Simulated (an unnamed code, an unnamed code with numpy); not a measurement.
# SiGe ([001] superlattice of 6 + 6 atomic layers, cell built by hand): Seebeck coefficient, 300 K against p-type doping, fitted and tested on a withheld row

The structure was built from a prototype and need not be the compound's stable phase.

System: SiGe ([001] superlattice of 6 + 6 atomic layers, cell built by hand), 6 Si and 6 Ge in the cell, space group Pmma. Cell as run: a = 3.925, b = 3.927, c = 16.659 Å, angles 90.0, 90.0, 90.0°, 12 atoms. From the study “Carriers in SiGe ([001] superlattice of 6 + 6 atomic layers, cell built by hand)”.

Method: DFT r2SCAN, scalar-relativistic, plane waves, PAW; PAW set soft_1 (unnamed code). Settings shared by all rows: cutoff 500 eV. Semilocal functionals usually give gaps that are too small, and light masses that are too light along with them. Spin–orbit coupling is left out, which can shift and split bands of the heavier elements. The cell was built by hand with ideal stacking and relaxed free-standing, without a substrate.

Boltzmann transport in rigid bands with a constant relaxation time, without phonon drag. Mean of the diagonal.

Computed values, one withheld:

```csv
p-type doping (cm⁻³),"Seebeck coefficient, 300 K (μV/K)"
1.000e17,644.6
1.000e18,?
3.000e18,353.3
1.000e19,251.7
1.000e20,93.6
3.000e20,62.1
1.000e21,26.4
```

Q: Fit the rows given and predict the Seebeck coefficient, 300 K at p-type doping = 1.000e18 cm⁻³.

**Law.** For a non-degenerate semiconductor the Seebeck coefficient moves by (k/e) ln 10 = 198 μV/K for each decade of carriers, a straight line in log10 n. Only rows with |S| over 200 μV/K (a picked bound, near the onset of degeneracy) and past any maximum of |S| are used. In symbols, S = c0 + c1 log10 n, with Seebeck coefficient, 300 K in μV/K.

**Fit.** Least squares on 3 rows: the means are 18.159 for log10 n and 416.533 for the value; the sums about the means are Sxx = 2.15169 and Sxy = -423.062. So c1 = Sxy/Sxx = -196.619 and c0 = 416.533 − c1 × 18.159 = 3986.94.

```csv
p-type doping (cm⁻³),log10 n,computed,fit,computed − fit
1.000e17,17,644.6,644.42,0.18
3.000e18,18.477,353.3,354.01,-0.71
1.000e19,19,251.7,251.18,0.52
```

The slope is -197 μV/K a decade, 99 % of the non-degenerate 198.

**Prediction.** At p-type doping = 1.000e18 cm⁻³, log10 n = 18, so the law predicts 447.80 μV/K. The computed value is 447.5 μV/K, 0.30 below the prediction (0.1 % of it). The row lies between fitted rows, so this is an interpolation.

Wall times in the study that this comes from, which may hold more runs than are used here (unnamed code, r2SCAN, SiGe, 12 atoms, cutoff 500 eV), all on 4 threads of Intel Xeon at 2.50GHz (Skylake/Cascade Lake), shared host:

| run | k-mesh | dense mesh | runs | wall time |
| --- | --- | --- | --- | --- |
| SCF | 6×6×1 | – | 1 | 20 s |
| cell relaxation | 6×6×2 | – | 1 | 2.4 min |
| cell relaxation | 8×8×2 | – | 2 | 1.7 to 3.2 min each |
| SCF, dense-mesh levels and bands, from a saved state | 8×8×2 | 10×10×4 | 1 | 1.8 min |
| SCF and states at listed k-points, from a saved state | 8×8×2 | – | 3 | 48 s to 2.5 min each |

Each time is that of one step. Some steps read the files of earlier runs, which need not all be listed here.

[Launcher and loader lines and one remark on files are left out of these logs.]

[Logs are printed without paths, hosts, clocks, repeated set-up lines and the standing remarks that a program may print on its own settings, such as how far it seeks lower states.]

[Hosts, paths, dates, database ids (printed as entryN), source tags and the programs' standing remarks are cut or masked in the printed files.]
